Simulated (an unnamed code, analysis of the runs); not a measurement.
# (C≡C)1 chain with methyl sulfide ends, between Al electrodes: current against bias, fitted and tested on a withheld row

System: (C≡C)1 chain with methyl sulfide ends, between Al electrodes, 47 Al, 2 S, 4 C and 6 H in the cell. Electrodes: Al; the apex atoms were set 6.096 Å apart; the free molecule is CSC#CSC. Cell as run: a = 8.570, b = 8.570, c = 19.764 Å, angles 90.0, 90.0, 60.0°, 59 atoms.

Method: DFT PBE, plane waves, PAW; relaxation of a junction, electrodes held but for their tips; Landauer integrals over the computed T(E), interpolated linearly between its energies (unnamed code). The program's warnings: xc potential rough in thin density. Semilocal functionals put a molecule's frontier levels too near the Fermi level, so conductances off resonance usually come out too high. The mesh of 4 × 4 points across the current is coarse: where the lead's channel count steps, T(E) can show bumps that belong to the mesh. A cell with an odd number of electrons ran without spin; a level of the scatterer near the Fermi level could split if spin were allowed.

Current from the zero-bias T(E). The two levels move by half the bias each and T(E) is held rigid.

The table, with one value held back:

```csv
bias (V),current (μA)
0,0.000
0.1,?
0.2,0.515
0.3,0.719
0.4,0.916
0.5,1.113
0.6,1.315
0.7,1.532
0.8,1.771
```

What current should the row at bias = 0.1 V hold? Fit a suitable law to the other rows.

**Law.** With a transmission fixed at zero bias and a window split evenly, the current is odd in the bias: the first term is the conductance and the next ones follow the change of the transmission across the window. In symbols, I = c1 V + c3 V³ + c5 V⁵, with current in μA.

**Fit.** Least squares on 7 rows gives c1 = 2.52061, c3 = -1.50794 and c5 = 1.62333.

```csv
bias (V),computed,fit,computed − fit
0.2,0.515,0.4926,0.0224
0.3,0.719,0.7194,-0.0004
0.4,0.916,0.9284,-0.0124
0.5,1.113,1.1225,-0.0095
0.6,1.315,1.3129,0.0021
0.7,1.532,1.5200,0.0120
0.8,1.771,1.7764,-0.0054
```

In this fit the linear term is a conductance of 0.0325 G₀ (G₀ = 77.48 μS).

**Prediction.** At bias = 0.1 V the law predicts 0.2506 μA. The computed value is 0.277 μA, 0.0264 above the prediction. The row lies between zero, where the law vanishes, and the first fitted row, so this is an interpolation. The miss is 2.3 times the rms residual of the fit, 0.0115.

Measured cost: 2.2 min on 1 × NVIDIA GB200 (shared by up to 2 runs) with 16 threads of Arm Neoverse V2, shared host (unnamed code, SCF, transmission and DOS, PBE, Al47H6C4S2, 59 atoms, k-mesh 4×4×1, cutoff 420 eV).

[Logs are printed without paths, hosts, clocks, repeated set-up lines and the standing remarks that a program may print on its own settings, such as how far it seeks lower states.]

[Hosts, paths, dates, database ids (printed as entryN), source tags and the programs' standing remarks are cut or masked in the printed files.]
